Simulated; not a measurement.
### The 1T-SnSe2 bilayer (AA) between two gates

The cell holds 6 atoms: 4 Se and 2 Sn. Cell: a = 3.835 Å, b = 3.835 Å, c = 46.484 Å, α = 90.0°, β = 90.0°, γ = 120.0°. Regions: layer 1: 1T-SnSe2, 3 atoms (2 Se and 1 Sn); layer 2: 1T-SnSe2, 3 atoms (2 Se and 1 Sn). Vacuum lies along c.

```
method                                   : plane-wave DFT, PBE-D3(BJ), built-in PAW (and 1 further level or step)
program                                  : unnamed code
settings of one run                      : cutoff 420 eV, 24×24×1 k-mesh, Fermi-Dirac occupations, smearing width 0.02585 eV, 2 layers, stack 1T-SnSe2 bilayer (AA), gates two, opposite, displacement field 0, PAW set soft 2, distance from the layer to a gate 5 Å
cost                                     : 9 runs, 18 min in all on 4 threads of Intel Xeon Platinum 8375C at 2.90GHz (Ice Lake), shared host (the runs of this entry)
notes                                    : The program’s warnings: xc potential rough in thin density. Spin-orbit coupling is left out, which matters for the bands of elements this heavy.
gap with uncharged gates                 : 0.654 eV
electrostatic distance between the gates : 8.41 Å
geometric distance between the gates     : 19.2 Å
gap at 3.62 V/nm                         : 0.598 eV
```

The gap goes from 0.65 to 0.60 eV at 3.6 V/nm. The layers screen the field: the voltage is that of a vacuum gap 10.8 Å narrower than the real distance.

[Logs are printed without paths, hosts, clocks, repeated set-up lines and the standing remarks that a program may print on its own settings, such as how far it seeks lower states.]

[Hosts, paths, dates, database ids (printed as entryN), source tags and the programs' standing remarks are cut or masked in the printed files.]

[Maps of the electrostatic potential energy from the program leave out the sawtooth potential of an applied field or a dipole correction, so their vacuum need not be flat; planar profiles and work functions include it.]
